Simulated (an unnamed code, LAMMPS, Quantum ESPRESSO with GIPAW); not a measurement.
# Melt-quench, DFT and GIPAW on a model fluorine-bearing aluminosilicate glass, part 2 of 3

LAMMPS, the unnamed code and Quantum ESPRESSO with GIPAW; PBE.

So far: Melt and quench; Relaxation by DFT.

## 2. Relaxation by DFT (continued)

Level of this step: DFT, PBE, plane waves, PAW, scalar-relativistic, relaxation; PAW set soft_1 (unnamed code).

Relaxation path (22 of 27):

| step | energy less that of the first step (eV) | largest force component (eV/Å) | pressure (GPa) | volume (Å³) |
| --- | --- | --- | --- | --- |
| 1 | 0.0000 | 2.0054 | 6.25 | 463.14 |
| 2 | -1.1485 | 1.1627 | 2.90 | 478.81 |
| 3 | -1.9863 | 0.5130 | -0.22 | 492.45 |
| 5 | -2.4807 | 0.3522 | -0.71 | 500.52 |
| 6 | -2.6302 | 0.2656 | -0.28 | 499.38 |
| 7 | -2.6989 | 0.1820 | -0.04 | 499.09 |
| 8 | -2.7034 | 0.1826 | -0.06 | 499.54 |
| 10 | -2.7382 | 0.0834 | 0.03 | 499.37 |
| 11 | -2.7436 | 0.0842 | 0.08 | 498.62 |
| 12 | -2.7506 | 0.1218 | 0.00 | 498.03 |
| 13 | -2.7552 | 0.0914 | -0.03 | 498.68 |
| 15 | -2.7864 | 0.2439 | -0.20 | 501.51 |
| 16 | -2.8420 | 0.1159 | 0.01 | 502.33 |
| 17 | -2.8766 | 0.1123 | 0.00 | 503.77 |
| 18 | -2.8779 | 0.1610 | -0.07 | 505.06 |
| 20 | -2.8905 | 0.0668 | 0.01 | 504.58 |
| 21 | -2.8917 | 0.0187 | -0.01 | 504.82 |
| 22* | -3.1137 | 0.0209 | 0.70 | 504.82 |
| 23 | -3.1241 | 0.1896 | 0.35 | 514.02 |
| 25 | -3.1431 | 0.1108 | 0.02 | 516.30 |
| 26 | -3.1457 | 0.0181 | 0.00 | 516.39 |
| 27* | -3.1731 | 0.0182 | 0.04 | 516.39 |

Relaxation steps marked * repeat the geometry before them on a plane-wave basis chosen anew for their cell, so energy and pressure can jump there. Other such steps can lie between the rows shown.

| cell as run | before | after | change |
| --- | --- | --- | --- |
| a (Å) | 7.737 | 8.409 | +8.7 % |
| b (Å) | 7.737 | 7.817 | +1.0 % |
| c (Å) | 7.737 | 7.897 | +2.1 % |
| α (°) | 90.00 | 91.62 | +1.8 % |
| β (°) | 90.00 | 95.08 | +5.6 % |
| γ (°) | 90.00 | 87.30 | -3.0 % |
| volume (Å³/atom) | 12.87 | 14.34 | +11.5 % |

The atoms that moved most (Å, as changes of fractional coordinates times the final cell):

| atom | dx | dy | dz | length |
| --- | --- | --- | --- | --- |
| Na12 | 0.586 | -0.286 | -1.266 | 1.424 |
| F19 | 0.369 | 0.262 | -0.906 | 1.013 |
| Na15 | -0.206 | -0.936 | 0.067 | 0.960 |
| F21 | -0.683 | 0.124 | -0.123 | 0.705 |
| Na10 | 0.605 | -0.131 | 0.324 | 0.699 |
| O26 | 0.590 | -0.158 | 0.322 | 0.691 |
| Na9 | 0.424 | 0.046 | 0.521 | 0.674 |
| Na13 | -0.400 | -0.361 | -0.397 | 0.670 |

The relaxed structure:

```xyz
36
Lattice="8.3995 0.1889 -0.3598 0.1889 7.8142 -0.1068 -0.3598 -0.1068 7.8883" Properties=species:S:1:pos:R:3 pbc="T T T"
Si    6.0285    1.7297    1.4316
Si    1.2968    3.1533    0.6790
Si    7.1228    1.8649    6.4739
Si    0.5191    0.7049    2.3871
Al    7.2508    6.7250    5.1323
Al    8.0756    6.0284    0.4215
Al    4.2105    4.3636    0.9792
Al    5.3458    6.6929    2.5583
Na    2.2490    5.9338    3.6284
Na    8.3165    3.7604    3.1879
Na    1.2100    4.6920    6.1903
Na    4.5057    7.1215    6.2752
Na    3.1952    1.7084    3.4226
Na    1.5658    0.5833    5.8813
Na    3.9922    3.4858    5.7504
F     6.7128    5.9375    1.5995
F     6.3615    2.9090    5.4797
F     2.1099    3.6517    4.3680
F     2.5565    6.3171    5.8822
F     3.6650    1.3300    5.6109
F     4.6606    4.8182    7.4385
F     8.3833    5.8433    4.1219
O     5.7614    6.6846    4.2405
O     6.4598    1.6715   -0.1851
O     7.4677    1.7433    2.2680
O     7.5384    0.5787    5.6261
O     0.1148    2.4891    7.2206
O     2.7369    3.7113    0.1866
O     4.0187    5.6638    2.1153
O     0.4510    4.3567    1.3733
O     0.4432    7.3266    1.2220
O     5.1626    3.0657    1.7156
O     7.3717    5.8493    6.6321
O     5.1311    0.4490    1.8626
O     1.3007    0.3145    3.6987
O     1.4915    1.8888    1.6772
```

## 3. Electric field gradients

Nuclei with spin above ½ feel the field gradient, which sets the width and offset of their lines. It is a ground-state property, so one SCF run gives it.

This step: DFT, PBE, plane waves, PAW, scalar-relativistic, field gradients; PAW set soft_1, on the relaxed atoms.

File input.yaml:

```yaml
crystal:
  lattice:
    - [8.39954269, 0.18888657, -0.35979246]
    - [0.18888657, 7.81424466, -0.10677564]
    - [-0.35979246, -0.10677564, 7.88833575]
  atoms:
    - { symbol: Si, position: [0.72236694, 0.20686272, 0.21722583] }
    - { symbol: Si, position: [0.14958003, 0.40125869, 0.09833114] }
[... 28 atom lines left out ...]
    - { symbol: O, position: [0.03890799, 0.93896958, 0.16939702] }
    - { symbol: O, position: [0.61680301, 0.38084425, 0.25077396] }
    - { symbol: O, position: [0.8992084, 0.73899524, 0.8917629] }
    - { symbol: O, position: [0.62119095, 0.04606945, 0.26507109] }
    - { symbol: O, position: [0.17434147, 0.04255186, 0.47740445] }
    - { symbol: O, position: [0.1817695, 0.24037522, 0.22415636] }
  symmetry: { detect: false }
kpoints:
  mp_grid: { grid: [2, 2, 2] }
scf:
  occupations: { method: fixed }
hamiltonian:
  xc: pbe
  pseudopotentials: { kind: paw, frozen_core: stored, paw: { folder: soft_1 } }
output:
  forces: true
  stress: true
  efg: { quadrupole_moments_barn: { Al: 0.1466, Na: 0.104, O: -0.02558 } }
  write_density: true
  write_potential: true
  elf: true
  volumetric_format: npy
```

Run with:

```bash
$ dft run input.yaml --threads 4 --pin off --max-ram 16384MiB --backend cpu --events-out ev --progress --plain --runs-dir out
```

Numbers of over 12 decimals in the logs are rounded to 6 here.

The program printed:

```text
[... set-up, SCF cycles and energies left out ...]
--- PAW observables at the nuclei: V_zz in 10²¹ V/m², potentials from the cell's mean, atoms counted from 1 ---
  atom   1  Si V_zz =    +2.887971   η = 0.4321   by run symmetry: not_imposed
            electrostatic potential = -1353.219404 V   contact ρ = none
  atom   2  Si V_zz =    +2.562389   η = 0.1891   by run symmetry: not_imposed
            electrostatic potential = -1353.310688 V   contact ρ = none
  atom   3  Si V_zz =    -2.831144   η = 0.8089   by run symmetry: not_imposed
            electrostatic potential = -1352.547750 V   contact ρ = none
  atom   4  Si V_zz =    -4.673237   η = 0.6929   by run symmetry: not_imposed
            electrostatic potential = -1354.148528 V   contact ρ = none
  atom   5  Al V_zz =    -2.928811   η = 0.6776   by run symmetry: not_imposed   C_q = -10.3820 MHz
            electrostatic potential = -1225.024761 V   contact ρ = none
  atom   6  Al V_zz =    +3.959766   η = 0.3608   by run symmetry: not_imposed   C_q = +14.0365 MHz
            electrostatic potential = -1224.528094 V   contact ρ = none
  atom   7  Al V_zz =    -2.093298   η = 0.8435   by run symmetry: not_imposed   C_q = -7.4203 MHz
            electrostatic potential = -1224.769276 V   contact ρ = none
  atom   8  Al V_zz =    +4.891157   η = 0.3179   by run symmetry: not_imposed   C_q = +17.3380 MHz
            electrostatic potential = -1224.785394 V   contact ρ = none
  atom   9  Na V_zz =    +1.527783   η = 0.5557   by run symmetry: not_imposed   C_q = +3.8419 MHz
            electrostatic potential = -976.811478 V   contact ρ = none
  atom  10  Na V_zz =    -1.156158   η = 0.2205   by run symmetry: not_imposed   C_q = -2.9074 MHz
            electrostatic potential = -975.599717 V   contact ρ = none
  atom  11  Na V_zz =    -0.615693   η = 0.2429   by run symmetry: not_imposed   C_q = -1.5483 MHz
            electrostatic potential = -976.276634 V   contact ρ = none
  atom  12  Na V_zz =    +0.905094   η = 0.7996   by run symmetry: not_imposed   C_q = +2.2760 MHz
            electrostatic potential = -976.351230 V   contact ρ = none
  atom  13  Na V_zz =    -0.706556   η = 0.9422   by run symmetry: not_imposed   C_q = -1.7768 MHz
            electrostatic potential = -976.283273 V   contact ρ = none
  atom  14  Na V_zz =    -0.666115   η = 0.4435   by run symmetry: not_imposed   C_q = -1.6751 MHz
            electrostatic potential = -976.832979 V   contact ρ = none
  atom  15  Na V_zz =    -1.616092   η = 0.9901   by run symmetry: not_imposed   C_q = -4.0640 MHz
            electrostatic potential = -976.053113 V   contact ρ = none
  atom  16  F  V_zz =   +11.039719   η = 0.0907   by run symmetry: not_imposed
            electrostatic potential = -732.858508 V   contact ρ = none
  atom  17  F  V_zz =   +11.975328   η = 0.2075   by run symmetry: not_imposed
            electrostatic potential = -733.058201 V   contact ρ = none
  atom  18  F  V_zz =    +1.353804   η = 0.8579   by run symmetry: not_imposed
            electrostatic potential = -735.746985 V   contact ρ = none
  atom  19  F  V_zz =    -1.065369   η = 0.9163   by run symmetry: not_imposed
            electrostatic potential = -736.219785 V   contact ρ = none
  atom  20  F  V_zz =    +1.400010   η = 0.3325   by run symmetry: not_imposed
            electrostatic potential = -736.274996 V   contact ρ = none
  atom  21  F  V_zz =    +6.255378   η = 0.4065   by run symmetry: not_imposed
            electrostatic potential = -734.467683 V   contact ρ = none
  atom  22  F  V_zz =    +6.686384   η = 0.1207   by run symmetry: not_imposed
            electrostatic potential = -734.034321 V   contact ρ = none
  atom  23  O  V_zz =    +4.959091   η = 0.5772   by run symmetry: not_imposed   C_q = -3.0673 MHz
            electrostatic potential = -618.927009 V   contact ρ = none
  atom  24  O  V_zz =   +10.526904   η = 0.2067   by run symmetry: not_imposed   C_q = -6.5111 MHz
            electrostatic potential = -617.225351 V   contact ρ = none
  atom  25  O  V_zz =    +8.982662   η = 0.4535   by run symmetry: not_imposed   C_q = -5.5560 MHz
[...]
atom  26  O  V_zz =    +7.771995   η = 0.3439   by run symmetry: not_imposed   C_q = -4.8071 MHz
[...]
atom  27  O  V_zz =    +9.368697   η = 0.4015   by run symmetry: not_imposed   C_q = -5.7947 MHz
[...]
atom  28  O  V_zz =    +6.790735   η = 0.5871   by run symmetry: not_imposed   C_q = -4.2002 MHz
[...]
atom  29  O  V_zz =    +4.601919   η = 0.7427   by run symmetry: not_imposed   C_q = -2.8464 MHz
            electrostatic potential = -618.983464 V   contact ρ = none
  atom  30  O  V_zz =    +6.663022   η = 0.4951   by run symmetry: not_imposed   C_q = -4.1212 MHz
            electrostatic potential = -617.902296 V   contact ρ = none
  atom  31  O  V_zz =    +7.490330   η = 0.1577   by run symmetry: not_imposed   C_q = -4.6329 MHz
            electrostatic potential = -618.442207 V   contact ρ = none
  atom  32  O  V_zz =    +7.494895   η = 0.1909   by run symmetry: not_imposed   C_q = -4.6358 MHz
            electrostatic potential = -618.215810 V   contact ρ = none
  atom  33  O  V_zz =    +4.958533   η = 0.8207   by run symmetry: not_imposed   C_q = -3.0670 MHz
            electrostatic potential = -618.975808 V   contact ρ = none
  atom  34  O  V_zz =    +7.591186   η = 0.0617   by run symmetry: not_imposed   C_q = -4.6953 MHz
            electrostatic potential = -618.158223 V   contact ρ = none
  atom  35  O  V_zz =    +4.626091   η = 0.3138   by run symmetry: not_imposed   C_q = -2.8613 MHz
            electrostatic potential = -619.727606 V   contact ρ = none
  atom  36  O  V_zz =    +8.390617   η = 0.3051   by run symmetry: not_imposed   C_q = -5.1898 MHz
            electrostatic potential = -617.631224 V   contact ρ = none
--- Band table (eV; the first three rows and the last of 8) ---
[...]
```

Wall time 10 s (4 threads of Intel Xeon 6975P-C (Granite Rapids), shared host); peak memory 1.9 GiB; 39 s of CPU time.

The largest coupling is 17.3 MHz, on Al8 (Al[4]).

Valence density in the ac plane at fractional y = 0.739, with atoms of Al and Na and F and O within 0.2 Å of it. It is the smooth field of the valence electrons, not physical close to the nuclei.

Values in units of 1e0 e/Å³, 12 rows by 16 columns, each cell a mean:
```
0.3 0.1 0.0 0.0 0.0 0.0 0.0 0.0 0.1 0.2 0.1 0.0 0.1 1.3 3.8 2.0
0.3 0.1 0.1 0.1 0.3 0.5 0.2 0.1 0.1 0.1 0.0 0.0 0.2 2.0 5.5 2.4
0.1 0.1 0.1 0.2 1.1 2.0 0.6 0.1 0.0 0.0 0.0 0.0 0.1 0.5 0.8 0.4
0.6 0.2 0.1 0.1 0.5 0.7 0.2 0.0 0.0 0.0 0.1 0.1 0.1 0.1 0.2 0.4
7.3 1.6 0.1 0.1 0.2 0.1 0.0 0.0 0.0 0.1 0.3 0.5 0.3 0.1 0.4 3.5
5.3 1.1 0.1 1.6 7.7 2.5 0.1 0.0 0.0 0.1 0.3 0.4 0.2 0.1 0.4 3.0
0.2 0.1 0.1 2.4 9.9 2.6 0.1 0.2 0.2 0.2 0.2 0.1 0.1 0.0 0.1 0.2
0.0 0.0 0.0 0.1 0.2 0.2 0.6 2.5 2.0 0.5 0.1 0.2 0.5 0.5 0.1 0.0
0.1 0.0 0.0 0.0 0.0 0.1 1.3 5.1 3.3 0.6 0.2 1.1 6.7 5.4 0.6 0.1
0.1 0.1 0.0 0.0 0.0 0.1 0.3 0.8 0.5 0.2 0.1 0.8 4.6 3.2 0.5 0.1
0.1 0.1 0.0 0.0 0.0 0.0 0.0 0.1 0.1 0.1 0.1 0.1 0.3 0.3 0.1 0.1
0.1 0.1 0.0 0.0 0.0 0.0 0.0 0.0 0.1 0.2 0.1 0.0 0.1 0.2 0.4 0.3
```
Columns run along a (8.4 Å), rows up along c (7.9 Å). Atoms in or near the plane, at fractional coordinates: Al at (0.95, 0.11), Na at (0.27, 0.48), F at (0.79, 0.25), F at (0.01, 0.58), O at (0.48, 0.30), O at (0.90, 0.89).

ELF in the ac plane at fractional y = 0.739, with atoms of Al and Na and F and O within 0.2 Å of it. It is the smooth field of the valence electrons, not physical close to the nuclei.

Ten even steps from '0' (0.00) to '9' (0.82), each cell a mean:
```
841000000001467510279999
851000122100244200489679
830000366510011000599679
610001689840000000489999
200002799961000000158985
110003899851000011113421
663002688641001454310025
997200223210014788731279
799400110000025899841488
798303553000015899731488
996126566100002688620389
762036555013311355200147
210026662168763111000001
000002311699996102454200
000000004997898226899620
000000027996897238989830
110000026999985149869830
111000014789852038999710
011000001355310015787300
001000000111000001232000
000000000000134200012210
420000000001466510047987
```
Columns run along a (8.4 Å), rows up along c (7.9 Å). Atoms in or near the plane, at fractional coordinates: Al at (0.95, 0.11), Na at (0.27, 0.48), F at (0.79, 0.25), F at (0.01, 0.58), O at (0.48, 0.30), O at (0.90, 0.89).

## 4. Ground state in pw.x

gipaw.x reads the ground state of pw.x, so the SCF is repeated there with files that carry the core reconstruction and a tight threshold. One k-point at (¼, ¼, ¼) stands for the zone, which converges faster than Γ at the same cost.

A patched development version of Quantum ESPRESSO. The PAW files were made with ld1.x from the pslibrary 1.0.0 recipes, with GIPAW reconstruction switched on.

File scf.in:

```
&control
  calculation = 'scf'
  prefix = 'x'
  outdir = './tmp/'
  pseudo_dir = './'
/
&system
  ibrav = 0
  nat = 36
  ntyp = 5
  ecutwfc = 70
  ecutrho = 420
  nbnd = 112
  nosym = .true.
/
&electrons
  conv_thr = 1.0d-09
  mixing_beta = 0.7
  electron_maxstep = 100
/
ATOMIC_SPECIES
  Si 28.085 Si.pbe-n-kjpaw_psl.1.0.0-gipaw.UPF
  Al 26.982 Al.pbe-n-kjpaw_psl.1.0.0-gipaw.UPF
  Na 22.990 Na.pbe-spn-kjpaw_psl.1.0.0-gipaw.UPF
  F 18.998 F.pbe-n-kjpaw_psl.1.0.0-gipaw.UPF
  O 15.999 O.pbe-n-kjpaw_psl.1.0.0-gipaw.UPF
CELL_PARAMETERS angstrom
  8.39954269 0.18888657 -0.35979246
  0.18888657 7.81424466 -0.10677564
  -0.35979246 -0.10677564 7.88833575
ATOMIC_POSITIONS crystal
  Si 0.72236694 0.20686272 0.21722583
  Si 0.14958003 0.40125869 0.09833114
  Si 0.87985576 0.22918683 0.86392087
  Si 0.07287914 0.09264075 0.30719270
  Al 0.87421510 0.84906311 0.70198713
  Al 0.94914745 0.74998147 0.10687219
  Al 0.49554786 0.54854903 0.15416231
  Al 0.63303059 0.84617766 0.36464467
  Na 0.27135324 0.75939732 0.48263089
  Na 0.99922757 0.46329744 0.45596882
  Na 0.16468946 0.60740020 0.80046959
  Na 0.55165549 0.90939164 0.83297914
  Na 0.39504086 0.21529757 0.45481002
  Na 0.21702666 0.07974215 0.75654212
  Na 0.49775444 0.44440207 0.75769288
  F 0.79312371 0.74406317 0.24900902
  F 0.78068574 0.36344530 0.73518857
  F 0.26516571 0.46871677 0.57216403
  F 0.31915486 0.81122944 0.77121777
  F 0.46400575 0.16902829 0.73474190
  F 0.58289861 0.61586407 0.97789246
  F 1.00639550 0.73134946 0.57833457
  O 0.69175062 0.84665285 0.58057268
  O 0.76526877 0.19559696 0.01408104
  O 0.89861884 0.20590238 0.33129310
  O 0.92848248 0.06195408 0.75640094
  O 0.04573133 0.33003100 0.92190968
  O 0.31722303 0.46787440 0.04446224
  O 0.47514569 0.71741297 0.29954201
  O 0.04900245 0.55886261 0.18388688
  O 0.03890799 0.93896958 0.16939702
  O 0.61680301 0.38084425 0.25077396
  O 0.89920840 0.73899524 0.89176290
  O 0.62119095 0.04606945 0.26507109
  O 0.17434147 0.04255186 0.47740445
  O 0.18176950 0.24037522 0.22415636
K_POINTS crystal
  1
  0.25 0.25 0.25 1
```

Run with:

```bash
$ mpirun -np 4 pw.x -in scf.in > scf.out
```

The program printed:

```text
bravais-lattice index     =            0
     lattice parameter (alat)  =      15.8914  a.u.
     unit-cell volume          =    3484.7400 (a.u.)^3
     number of atoms/cell      =           36
     number of atomic types    =            5
     number of electrons       =       224.00
     number of Kohn-Sham states=          112
     kinetic-energy cutoff     =      70.0000  Ry
     charge density cutoff     =     420.0000  Ry
     scf convergence threshold =      1.0E-09
     mixing beta               =       0.7000
     number of iterations used =            8  plain     mixing
     Exchange-correlation= SLA-PW-PBX-PBC
                           (   1   4   3   4   0   0   0)
[...]
Si                4.00    28.08500     Si( 1.00)
     Al                3.00    26.98200     Al( 1.00)
     Na                9.00    22.99000     Na( 1.00)
     F                 7.00    18.99800     F ( 1.00)
     O                 6.00    15.99900     O ( 1.00)

     No symmetry found
[...]
number of k points=     1
[...]
Dense  grid:   506545 G-vectors     FFT dimensions: ( 108, 100, 100)

     Smooth grid:   275801 G-vectors     FFT dimensions: (  90,  80,  80)

     Initial potential from superposition of free atoms

     starting charge     223.9446, renormalised to     224.0000
     Starting wfcs are  151 randomized atomic wfcs

     Self-consistent Calculation

     iteration #  1     ecut=    70.00 Ry     beta= 0.70
     Davidson diagonalization with overlap
     ethr =  1.00E-02,  avg # of iterations =  2.0

     total energy              =   -2107.03817738 Ry
     estimated scf accuracy    <       9.44490025 Ry

     iteration #  2     ecut=    70.00 Ry     beta= 0.70
     Davidson diagonalization with overlap
     ethr =  4.22E-03,  avg # of iterations =  6.0

     total energy              =   -2110.92002096 Ry
     estimated scf accuracy    <       9.62318328 Ry

     iteration #  3     ecut=    70.00 Ry     beta= 0.70
     Davidson diagonalization with overlap
     ethr =  4.22E-03,  avg # of iterations =  2.0

     total energy              =   -2111.09510002 Ry
     estimated scf accuracy    <       2.04101449 Ry

     iteration #  4     ecut=    70.00 Ry     beta= 0.70
     Davidson diagonalization with overlap
     ethr =  9.11E-04,  avg # of iterations =  6.0

     total energy              =   -2112.65049592 Ry
     estimated scf accuracy    <       0.47723438 Ry

     iteration #  5     ecut=    70.00 Ry     beta= 0.70
     Davidson diagonalization with overlap
     ethr =  2.13E-04,  avg # of iterations =  2.0

     total energy              =   -2112.55774655 Ry
     estimated scf accuracy    <       0.33685804 Ry

     iteration #  6     ecut=    70.00 Ry     beta= 0.70
     Davidson diagonalization with overlap
     ethr =  1.50E-04,  avg # of iterations =  6.0

     total energy              =   -2112.62329967 Ry
     estimated scf accuracy    <       0.05177148 Ry

[...]
total energy              =   -2112.63037950 Ry
[...]
iteration # 32     ecut=    70.00 Ry     beta= 0.70
     Davidson diagonalization with overlap
     ethr =  3.33E-11,  avg # of iterations =  5.0

     total energy              =   -2112.63037952 Ry
     estimated scf accuracy    <          7.7E-09 Ry

     iteration # 33     ecut=    70.00 Ry     beta= 0.70
     Davidson diagonalization with overlap
     ethr =  3.44E-12,  avg # of iterations =  6.0

     total energy              =   -2112.63037952 Ry
     estimated scf accuracy    <          4.1E-09 Ry

     iteration # 34     ecut=    70.00 Ry     beta= 0.70
     Davidson diagonalization with overlap
     ethr =  1.83E-12,  avg # of iterations =  4.0

     End of self-consistent calculation
     [one-electron energies left out]

!    total energy              =   -2112.63037952 Ry
     total all-electron energy =    -10046.659429 Ry
     estimated scf accuracy    <          9.3E-10 Ry

     The total energy is the sum of the following terms:
     one-electron contribution =   -1041.84503326 Ry
     hartree contribution      =     638.79293209 Ry
     xc contribution           =    -313.14644543 Ry
     ewald contribution        =    -797.04020719 Ry
     one-center paw contrib.   =    -599.39162574 Ry

     convergence has been achieved in  34 iterations
[...]
JOB DONE.
```

(Part 2 of 3 ends here.)

[Banner, clock, file and message-heading lines were taken out of the pw.x and gipaw.x logs.]

[Logs are printed without paths, hosts, clocks, repeated set-up lines and the standing remarks that a program may print on its own settings, such as how far it seeks lower states.]

[Hosts, paths, dates, database ids (printed as entryN), source tags and the programs' standing remarks are cut or masked in the printed files.]

[Where a shifted k mesh is named, it is that of the shielding runs; field gradients and relaxations by the unnamed code can have run on the unshifted mesh.]

[This study's Quantum ESPRESSO runs used a patched development version (8.0dev).]
